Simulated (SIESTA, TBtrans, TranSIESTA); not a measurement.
## Cu(111) with the stacking steps -: electron transport

Which level of theory is enough for the transmission of Cu(111) with the stacking steps -? The current runs along the third cell vector; the first and last atoms are layers of the leads.

Calculated with SIESTA 5.4.2, TranSIESTA 5.4.2 and TBtrans 5.4.2; PBE, numerical atomic orbitals (DZP), PseudoDojo norm-conserving files converted to PSML; other levels are named step by step, in the first sound run; inputs show where later runs differ.

In doubt: a PseudoDojo file used here is known to give poor structures and forces, which bears on pressures, cells, forces and phonons.

### Step 1. Set-up

The cell holds 14 atoms: 14 Cu. Its edges and angles: a = 2.574 Å, b = 2.574 Å, c = 29.422 Å, α = 90.0°, β = 90.0°, γ = 60.0°. Regions: left electrode layer, 3 atoms (3 Cu); scattering region, 8 atoms (8 Cu); right electrode layer, 3 atoms (3 Cu). The structure's axis is c.

Coordinates:

```xyz
14
Lattice="2.5739 0.0000 0.0000 1.2869 2.2290 0.0000 0.0000 0.0000 29.4218" Properties=species:S:1:pos:R:3 pbc="T T T"
Cu    0.0000    0.0000    1.0508
Cu    1.2869    0.7430    3.1523
Cu    2.5739    1.4860    5.2539
Cu    0.0000    0.0000    7.3554
Cu    1.2869    0.7430    9.4570
Cu    2.5739    1.4860   11.5586
Cu    1.2869    0.7430   13.6601
Cu    2.5739    1.4860   15.7617
Cu    0.0000    0.0000   17.8632
Cu    1.2869    0.7430   19.9648
Cu    2.5739    1.4860   22.0663
Cu    0.0000    0.0000   24.1679
Cu    1.2869    0.7430   26.2694
Cu    2.5739    1.4860   28.3710
```

### Step 2. The electrode

First the electrode alone: a periodic run of one principal layer, saved for the self-energies. Its Fermi level is the reference for all that follows.

The input, ELEC.fdf:

```
SystemLabel ELEC
NumberOfAtoms 3
NumberOfSpecies 1
%block ChemicalSpeciesLabel
  1 29 Cu
%endblock ChemicalSpeciesLabel
LatticeConstant 1.0 Ang
%block LatticeVectors
  2.573869 0.000000 0.000000
  1.286934 2.229036 0.000000
  0.000000 0.000000 6.304665
%endblock LatticeVectors
AtomicCoordinatesFormat Ang
%block AtomicCoordinatesAndAtomicSpecies
  0.000000 0.000000 1.050777 1
  1.286934 0.743012 3.152332 1
  2.573869 1.486024 5.253887 1
%endblock AtomicCoordinatesAndAtomicSpecies
XC.Functional GGA
XC.Authors PBE
PAO.BasisSize DZP
PAO.EnergyShift 0.01 Ry
PAO.SplitNorm 0.15
Mesh.Cutoff 300 Ry
ElectronicTemperature 300 K
Spin non-polarized
MaxSCFIterations 200
SCF.MustConverge true
SCF.DM.Tolerance 0.0001
SCF.H.Tolerance 0.001 eV
SCF.Mixer.Method Pulay
SCF.Mixer.Weight 0.05
SCF.Mixer.History 10
WriteMullikenPop 1
%block kgrid.MonkhorstPack
  10 0 0 0.0
  0 10 0 0.0
  0 0 16 0.0
%endblock kgrid.MonkhorstPack
Diag.ParallelOverK true
TS.HS.Save true
```

Started as:

```sh
$ OMP_NUM_THREADS=1 mpirun -n 4 siesta ELEC.fdf > dzp.lead.out
```

The log of the run:

```text
[set-up: chosen lines alone; mixer, timer, moment and ruler lines and repeats of a warning are left out throughout]
                           *  WELCOME TO SIESTA  *
reinit: Reading from file ELEC.fdf
reinit: System Label: ELEC
Semicore shell(s) with  8 electrons included in the valence for Cu
%block PAO.Basis                 # Define Basis set
# WARNING: This information might be incomplete!
Cu                    5                    # Species label, number of l-shells
 n=3   0   1                         # n, l, Nzeta
   2.152
   1.000
 n=4   0   2                         # n, l, Nzeta
   6.292      4.520
   1.000      1.000
 n=3   1   1                         # n, l, Nzeta
   2.384
   1.000
 n=4   1   1                         # n, l, Nzeta
   6.292
   1.000
 n=3   2   2                         # n, l, Nzeta
   4.057      2.474
   1.000      1.000
%endblock PAO.Basis
siesta: System type = bulk
initatomlists: Number of atoms, orbitals, and projectors:      3    57    54
redata: Spin configuration                          = none
redata: Mesh Cutoff                                 =   300.0000 Ry
redata: Max. number of SCF Iter                     =      200
Total number of electrons:    57.000000
siesta: k-grid: Number of k-points = 860
Attempting to read DM from file... Failed...
InitMesh: MESH = 24 x 24 x 72 = 41472
InitMesh: Mesh cutoff (required, used) =   300.000   320.398 Ry
[...]
iscf     Eharris(eV)        E_KS(eV)     FreeEng(eV)     dDmax    Ef(eV) dHmax(eV)
   scf:    1   -15344.131937   -15433.377579   -15433.385289  1.852031  3.752233 26.736284
   scf:    2   -15457.492675   -15445.823510   -15445.830769  0.358534  2.918923 22.424273
   scf:    3   -15483.107431   -15474.978180   -15474.980257  1.241837 -0.849146  0.224823
   scf:    4   -15474.995008   -15474.990156   -15474.992374  0.023111 -0.817094  0.262112
   scf:    5   -15474.980132   -15474.987189   -15474.989606  0.070566 -0.986134  0.273293
   scf:    6   -15474.995264   -15474.992287   -15474.994626  0.016340 -0.992355  0.074581
   scf:    7   -15474.987157   -15474.990872   -15474.993134  0.008142 -1.040005  0.177979
   scf:    8   -15474.993247   -15474.992579   -15474.994893  0.005737 -1.014231  0.011071
mix: Pulay -- inversion failed, > SVD [rank/size] 4 / 7
   scf:    9   -15474.992582   -15474.992583   -15474.994900  0.000868 -1.014512  0.002954
   scf:   10   -15474.992582   -15474.992583   -15474.994900  0.000024 -1.014362  0.002208
   scf:   11   -15474.992583   -15474.992583   -15474.994900  0.000024 -1.014256  0.002043
   scf:   12   -15474.992583   -15474.992583   -15474.994900  0.000310 -1.012719  0.000623
   scf:   13   -15474.992583   -15474.992584   -15474.994899  0.000277 -1.013174  0.003967
   scf:   14   -15474.992582   -15474.992583   -15474.994900  0.000167 -1.012782  0.000613
   scf:   15   -15474.992583   -15474.992583   -15474.994900  0.000033 -1.012716  0.000002
SCF Convergence by DM+H criterion
max |DM_out - DM_in|         :     0.0000325305
max |H_out - H_in|      (eV) :     0.0000022247
SCF cycle converged after 15 iterations
[...]
siesta: E_KS(eV) =           -15474.9926
[...]
Max    0.000018    constrained
[...]
siesta: Final energy (eV):
siesta:  Band Struct. =   -2094.296909
siesta:       Kinetic =    7095.382600
siesta:       Hartree =    4651.602925
siesta:         Edftu =       0.000000
siesta:       Eso     =       0.000000
siesta:    Ext. field =       0.000000
siesta:         Exch. =   -1806.920002
siesta:         Corr. =     -95.827488
siesta:     Bulk bias =       0.000000
siesta:   Exch.-corr. =   -1902.747491
siesta:  Ion-electron =  -16525.326271
siesta:       Ion-ion =   -8793.904346
siesta:       Ekinion =       0.000000
siesta: D3 dispersion =       0.000000
siesta:         Total =  -15474.992583
siesta:         Fermi =      -1.012716
[...]
WARNING: BASIS_ENTHALPY and BASIS_HARRIS_ENTHALPY files are deprecated. They will be removed in future releases.
[...]
Mulliken Atomic Populations:
Atom #   charge [q] valence [e]  Species
     1    -0.000000   19.000000  Cu
     2     0.000000   19.000000  Cu
     3    -0.000000   19.000000  Cu
--------------------
 Total     0.000000
[...]
Job completed
Job completed
```

It took 14 s on 4 MPI ranks of Intel Xeon Platinum 8559C (Emerald Rapids), shared host; peak memory 0.66 GiB.

Numbers from this step:

| Quantity | Value |
| --- | --- |
| free energy | -15474.9949 eV |
| Fermi energy | -1.013 eV |
| orbitals | 57 |
| largest coupling past the next principal layer | 0 eV |

SIESTA lists orbital radii in bohr. The longest on the lead's atoms, 6.29 bohr, is 3.33 Å, so two such orbitals overlap up to 6.66 Å; the nearest atoms of layers two apart are 8.54 Å apart. The projectors of the pseudopotentials let the Hamiltonian reach a little farther than the overlap.

The open system couples each principal layer to its neighbours alone. The stored Hamiltonian has no element past the next layer.

### Step 3. Self-consistent junction, 0 V, case PBE, DZP

This step: PBE, numerical atomic orbitals (DZP), PseudoDojo norm-conserving files converted to PSML; open system by non-equilibrium Green functions (TranSIESTA 5.4.2).

The scattering region is made self-consistent with the leads attached; the density comes from a contour in the complex plane, and the charge is free to flow in or out.

The input, DEV.fdf:

```
SystemLabel DEV
NumberOfAtoms 14
NumberOfSpecies 1
%block ChemicalSpeciesLabel
  1 29 Cu
%endblock ChemicalSpeciesLabel
LatticeConstant 1.0 Ang
%block LatticeVectors
  2.573869 0.000000 0.000000
  1.286934 2.229036 0.000000
  0.000000 0.000000 29.421770
%endblock LatticeVectors
AtomicCoordinatesFormat Ang
%block AtomicCoordinatesAndAtomicSpecies
  0.000000 0.000000 1.050777 1
  1.286934 0.743012 3.152332 1
  2.573869 1.486024 5.253887 1
  0.000000 0.000000 7.355442 1
  1.286934 0.743012 9.456997 1
  2.573869 1.486024 11.558552 1
  1.286934 0.743012 13.660107 1
  2.573869 1.486024 15.761662 1
  0.000000 0.000000 17.863217 1
  1.286934 0.743012 19.964772 1
  2.573869 1.486024 22.066327 1
  0.000000 0.000000 24.167882 1
  1.286934 0.743012 26.269437 1
  2.573869 1.486024 28.370992 1
%endblock AtomicCoordinatesAndAtomicSpecies
XC.Functional GGA
XC.Authors PBE
PAO.BasisSize DZP
PAO.EnergyShift 0.01 Ry
PAO.SplitNorm 0.15
Mesh.Cutoff 300 Ry
ElectronicTemperature 300 K
Spin non-polarized
MaxSCFIterations 200
SCF.MustConverge true
SCF.DM.Tolerance 0.002
SCF.H.Tolerance 0.03 eV
TS.SCF.DM.Tolerance 0.0001
TS.SCF.H.Tolerance 2.205e-04 Ry
SCF.Mixer.Method Pulay
SCF.Mixer.Weight 0.05
SCF.Mixer.History 10
WriteMullikenPop 1
%block kgrid.MonkhorstPack
  10 0 0 0.0
  0 10 0 0.0
  0 0 2 0.0
%endblock kgrid.MonkhorstPack
%block TS.Elecs
  Left
  Right
%endblock TS.Elecs
%block TS.Elec.Left
  HS ELEC.TSHS
  chemical-potential Left
  semi-inf-direction -A3
  electrode-position 1
  bulk true
  Eta 0.0001 eV
  Out-of-core true
  tbt.Out-of-core false
%endblock TS.Elec.Left
%block TS.Elec.Right
  HS ELEC.TSHS
  chemical-potential Right
  semi-inf-direction +A3
  electrode-position end -1
  bulk true
  Eta 0.0001 eV
  Out-of-core true
  tbt.Out-of-core false
%endblock TS.Elec.Right
%block TS.ChemPots
  Left
  Right
%endblock TS.ChemPots
%block TS.ChemPot.Left
  mu V/2
  contour.eq
    begin
      C-Left
      T-Left
    end
%endblock TS.ChemPot.Left
%block TS.Contour.C-Left
  part circle
  from -130.0 eV + V/2 to -10 kT + V/2
  points 40
  method g-legendre
%endblock TS.Contour.C-Left
%block TS.Contour.T-Left
  part tail
  from prev to inf
  points 10
  method g-fermi
%endblock TS.Contour.T-Left
%block TS.ChemPot.Right
  mu -V/2
  contour.eq
    begin
      C-Right
      T-Right
    end
%endblock TS.ChemPot.Right
%block TS.Contour.C-Right
  part circle
  from -130.0 eV - V/2 to -10 kT - V/2
  points 40
  method g-legendre
%endblock TS.Contour.C-Right
%block TS.Contour.T-Right
  part tail
  from prev to inf
  points 10
  method g-fermi
%endblock TS.Contour.T-Right
TS.Elecs.Neglect.Principal true
TS.Contours.Eq.Pole 2.5 eV
%block TS.Contours.nEq
  neq
%endblock TS.Contours.nEq
%block TS.Contour.nEq.neq
  part line
  from -|V|/2 - 5 kT to |V|/2 + 5 kT
  delta 0.02 eV
  method mid-rule
%endblock TS.Contour.nEq.neq
Diag.ParallelOverK true
SaveElectrostaticPotential true
DM.UseSaveDM true
SolutionMethod transiesta
TS.Voltage 0 eV
TS.SCF.dQ.Converge false
TS.Contours.nEq.Eta 0.005 eV
```

Started as:

```sh
$ OMP_NUM_THREADS=1 mpirun -n 4 siesta DEV.fdf > dzp.scf0.out
```

The log of the run:

```text
[set-up: chosen lines alone; mixer, timer, moment and ruler lines and repeats of a warning are left out throughout]
                           *  WELCOME TO SIESTA  *
reinit: Reading from file DEV.fdf
reinit: System Label: DEV
Semicore shell(s) with  8 electrons included in the valence for Cu
# WARNING: This information might be incomplete!
siesta: System type = bulk
initatomlists: Number of atoms, orbitals, and projectors:     14   266   252
redata: Spin configuration                          = none
redata: Mesh Cutoff                                 =   300.0000 Ry
redata: Max. number of SCF Iter                     =      200
Total number of electrons:   266.000000
siesta: k-grid: Number of k-points = 116
Electrode: Left has very few k-points in the semi-infinite direction, at least 20 is recommended.
ts: Voltage                                         =    0.0000 Volts
ts: Electronic temperature                          =  300.000000 K
ts: Solution method                                 =    BTD
ts:           >> Electrodes <<
ts: >> Left
ts:   Semi-infinite direction for electrode         = negative wrt. E3
ts:   Chemical shift                                =    0.000000 eV
ts:   Electronic temperature                        =  300.000000 K
ts:   Bulk H, S in electrode region                 =    T
ts: >> Right
ts:   Semi-infinite direction for electrode         = positive wrt. E3
ts:   Chemical shift                                =    0.000000 eV
ts:   Electronic temperature                        =  300.000000 K
ts:   Bulk H, S in electrode region                 =    T
ts:            >> Residual contour <<
ts:    Number of poles                              =   16
ts:          >> Equilibrium contour <<
 Left principal cell is perfect!
 Right principal cell is perfect!
Attempting to read DM, EDM from TSDE file... Failed...
Attempting to read DM from file... Failed...
transiesta: Initialization run using siesta
InitMesh: MESH = 24 x 24 x 320 = 184320
InitMesh: Mesh cutoff (required, used) =   300.000   320.398 Ry
[...]
iscf     Eharris(eV)        E_KS(eV)     FreeEng(eV)     dDmax    Ef(eV) dHmax(eV)
   scf:    1   -71605.579305   -72022.305643   -72022.339795  1.980022  3.744267 31.643080
   scf:    2   -72018.495834   -72043.477996   -72043.507817  0.386925  2.806248138.118255
   scf:    3   -71576.417200   -71849.616588   -71849.653440  0.085034  3.259989303.554419
   scf:    4   -72085.520479   -71998.526197   -71998.553419  0.695672  0.589487236.833813
   scf:    5   -72196.873515   -72204.345511   -72204.354101  0.653959 -2.641943 42.595799
   scf:    6   -72209.886848   -72207.236151   -72207.245786  0.015186 -2.533555 37.765353
   scf:    7   -72208.666809   -72207.960535   -72207.970312  0.002030 -2.529296 36.157965
   scf:    8   -72217.120487   -72213.159715   -72213.170556  0.016845 -2.421164 23.462656
   scf:    9   -72216.082585   -72214.739744   -72214.750545  0.004700 -2.411756 17.304330
   scf:   10   -72217.071191   -72216.138146   -72216.148648  0.011424 -2.357529  8.794245
   scf:   11   -72215.585174   -72215.880581   -72215.891280  0.006824 -2.367593 10.458436
   scf:   12   -72216.072068   -72216.540127   -72216.549987  0.014388 -2.377116  4.836817
   scf:   13   -72213.915781   -72215.705878   -72215.715800  0.046883 -2.451765  9.458736
   scf:   14   -72216.867786   -72216.585214   -72216.595021  0.024876 -2.459068  3.014658
   scf:   15   -72216.574934   -72216.604110   -72216.613811  0.015677 -2.544768  1.109657
   scf:   16   -72216.631243   -72216.627849   -72216.637545  0.002046 -2.561215  1.359487
   scf:   17   -72216.630512   -72216.629226   -72216.638919  0.001747 -2.567983  1.202003
   scf:   18   -72216.633667   -72216.634646   -72216.644341  0.005706 -2.590663  0.178048
   scf:   19   -72216.634761   -72216.634746   -72216.644440  0.000249 -2.590679  0.037823
   scf:   20   -72216.634746   -72216.634804   -72216.644499  0.002279 -2.599221  0.081838
   scf:   21   -72216.634791   -72216.634831   -72216.644526  0.000655 -2.600547  0.059119
   scf:   22   -72216.634846   -72216.634843   -72216.644540  0.000100 -2.600273  0.011633
SCF Convergence by DM+H criterion
max |DM_out - DM_in|         :     0.0001000826
max |H_out - H_in|      (eV) :     0.0116330363
SCF cycle converged after 22 iterations
[...]
*  WELCOME TO TRANSIESTA  *
[...]
transiesta: Charge distribution, target =    266.00000
Total charge                  [Q]  :    266.00000
Device                        [D]  :    151.76178
Left                          [E1] :    56.76179
Left                 / device [C1] :     0.23848
Right                         [E2] :    56.76250
Right                / device [C2] :     0.23754
Other                         [O]  :      0.23792
Excess charge                [dQ]  :  2.27374E-13
ts-q:         D        E1        C1        E2        C2         dQ
ts-q:   151.785    56.762     0.243    56.763     0.256  0.465E-01
[...]
iscf     Eharris(eV)        E_KS(eV)     FreeEng(eV)     dDmax    Ef(eV) dHmax(eV)
ts-scf:    1   -80956.953760   -80956.466776   -80956.466776  0.007738 -2.600273  1.501231
ts-q:   151.705    56.762     0.229    56.763    -0.131 -0.434E+00
ts-scf:    2   -80931.993431   -80947.146496   -80947.146496  0.162587 -2.600273 22.940644
ts-q:   151.673    56.762     0.129    56.763     0.193 -0.242E+00
ts-scf:    3   -80955.848071   -80953.438725   -80953.438725  0.137856 -2.600273  7.628947
ts-q:   151.737    56.762     0.288    56.763     0.270  0.581E-01
ts-scf:    4   -80961.430267   -80957.309880   -80957.309880  0.063828 -2.600273  4.344870
ts-q:   151.763    56.762     0.244    56.763     0.241  0.109E-01
ts-scf:    5   -80954.995117   -80956.243778   -80956.243778  0.017010 -2.600273  0.230914
ts-q:   151.763    56.762     0.241    56.763     0.240  0.526E-02
ts-scf:    6   -80956.064753   -80956.158884   -80956.158884  0.001379 -2.600273  0.079089
ts-q:   151.762    56.762     0.240    56.763     0.237  0.162E-02
ts-scf:    7   -80956.041727   -80956.103246   -80956.103246  0.000868 -2.600273  0.080620
ts-q:   151.762    56.762     0.239    56.763     0.237  0.847E-03
ts-scf:    8   -80956.068793   -80956.086633   -80956.086633  0.000392 -2.600273  0.068628
ts-q:   151.763    56.762     0.238    56.763     0.238  0.140E-02
ts-scf:    9   -80956.079982   -80956.082907   -80956.082907  0.000573 -2.600273  0.032647
ts-q:   151.763    56.762     0.238    56.763     0.237 -0.373E-03
ts-scf:   10   -80956.017646   -80956.051689   -80956.051689  0.000417 -2.600273  0.021081
ts-q:   151.763    56.762     0.238    56.763     0.238  0.111E-02
ts-scf:   11   -80956.090066   -80956.069710   -80956.069710  0.000320 -2.600273  0.015650
ts-q:   151.763    56.762     0.238    56.763     0.238  0.549E-03
ts-scf:   12   -80956.050533   -80956.060570   -80956.060570  0.000091 -2.600273  0.011051
ts-q:   151.763    56.762     0.238    56.763     0.237  0.395E-03
ts-scf:   13   -80956.054835   -80956.057825   -80956.057825  0.000056 -2.600273  0.000663
SCF Convergence by DM+H criterion
max |DM_out - DM_in|         :     0.0000558377
max |H_out - H_in|      (eV) :     0.0006627166
     Q(TS) - Q(dev)          :     0.0003945035
SCF cycle converged after 13 iterations
[...]
siesta: E_KS(eV) =           -72216.6766
[...]
Max    0.035183    constrained
[...]
Max    0.035183    constrained
[...]
transiesta: Charge distribution, target =    266.00000
Total charge                  [Q]  :    266.00039
Device                        [D]  :    151.76261
Left                          [E1] :    56.76179
Left                 / device [C1] :     0.23812
Right                         [E2] :    56.76250
Right                / device [C2] :     0.23746
Other                         [O]  :      0.23792
Excess charge                [dQ]  :  3.94503E-04
[...]
siesta: Final energy (eV):
siesta:  Band Struct. =  -10194.274624
siesta:       Kinetic =   33111.504214
siesta:       Hartree =   21286.878627
siesta:         Edftu =       0.000000
siesta:       Eso     =       0.000000
siesta:    Ext. field =       0.000000
siesta:         Exch. =   -8432.266404
siesta:         Corr. =    -447.203489
siesta:     Bulk bias =       0.000000
siesta:   Exch.-corr. =   -8879.469893
siesta:  Ion-electron =  -76697.625376
siesta:       Ion-ion =  -41037.964135
siesta:       Ekinion =       0.000000
siesta: D3 dispersion =       0.000000
siesta:         Total =  -72216.676563
ts:         E-dN  =       0.000000
ts:     Band Stru =   -5818.784011
ts:       Kinetic =   18924.216556
ts:      Ion-elec =  -71249.718979
ts:         Total =  -80956.057825
siesta:         Fermi =      -2.600273
[...]
WARNING: BASIS_ENTHALPY and BASIS_HARRIS_ENTHALPY files are deprecated. They will be removed in future releases.
[...]
Mulliken Atomic Populations:
Atom #   charge [q] valence [e]  Species
     1    -0.000140   19.000140  Cu
     2    -0.000040   19.000040  Cu
     3     0.000375   18.999625  Cu
     4    -0.001594   19.001594  Cu
     5     0.003915   18.996085  Cu
     6    -0.002553   19.002553  Cu
     7    -0.002720   19.002720  Cu
     8     0.003841   18.996159  Cu
     9    -0.001504   19.001504  Cu
    10     0.000133   18.999867  Cu
    11     0.000082   18.999918  Cu
    12     0.000009   18.999991  Cu
    13    -0.000042   19.000042  Cu
    14    -0.000157   19.000157  Cu
--------------------
 Total    -0.000395
[...]
Job completed
Job completed
```

Run time: 1.7 min. Hardware: 4 MPI ranks; peak memory 0.83 GiB.

Numbers from this step:

```
orbitals                         : 266
excess charge of the open region : 3.95e-4 e
```

The open region is not held to a fixed charge; it ends 4.0e-4 electron over neutrality, which is small.

(Part 1 of 3 ends here.)

[Logs are printed without paths, hosts, clocks, repeated set-up lines and the standing remarks that a program may print on its own settings, such as how far it seeks lower states.]

[Hosts, paths, dates, database ids (printed as entryN), source tags and the programs' standing remarks are cut or masked in the printed files.]

[The hand estimate by Mott's formula is printed only where it lies within 25 % of the full integral.]
